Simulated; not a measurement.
# The potential step between two gates: 2H-MoTe2 3 layers, 2H (AA')

Two oppositely charged gates put a neutral stack in a displacement field D. The voltage between them is D/ε₀ times an electrical distance, shorter than the real one because the stack screens.

Set-up. Plane waves with PAW datasets (the program's set soft_2), PBE-D3(BJ); isolated slab, charged sheets 6 Å from the outer atoms behind model barriers, atoms held. Voltages count from the uncharged case.

```
  run  D/ε₀ (V/nm)  step in an electron's potential, upper less lower gate (eV)
run 1       −3.619                                                       −3.758
run 2       −1.810                                                       −1.880
run 3        0.000                                                        0.000
run 4        1.810                                                        1.881
run 5        3.619                                                        3.758
run 6        5.428                                                            ?
```

**Question.** What value belongs in the row marked “?”, and how far can the other rows tell?

A least-squares line through the 5 rows shown has slope 1.0385 and intercept 0.0002; no row lies more than 0.001 eV off it. The size of the slope, 1.038 nm, is the electrical distance; the sheets are 2.933 nm apart, and screening reaches beyond the outer atoms. At 5.428 it gives 1.0385 × 5.428 + 0.0002 = 5.637 eV, beyond the rows fitted. Rounding and scatter of the rows alone allow about ±0.002 eV there.

The run itself gives 5.626 eV: a miss of −0.011 eV, or 0.2 % of the value. Screening stays linear to within 1 % over this range.

Caveats: The gates are model sheets, not atoms. Spin-orbit coupling is left out, which changes the bands of elements this heavy.

Measured cost of this study's runs, whether or not they are used above (PBE-D3(BJ), Te2Mo, 9 atoms, cutoff 420 eV), all on 4 threads of Arm Neoverse V2, shared host:

| run | k-mesh | runs | wall time |
| --- | --- | --- | --- |
| cell relaxation | 12×12×1 | 1 | 4.6 min |
| SCF, bands and DOS | 24×24×1 | 3 | 3.9 to 4.4 min each |
| SCF and bands | 24×24×1 | 3 | 4.1 to 4.3 min each |

[Logs are printed without paths, hosts, clocks, repeated set-up lines and the standing remarks that a program may print on its own settings, such as how far it seeks lower states.]
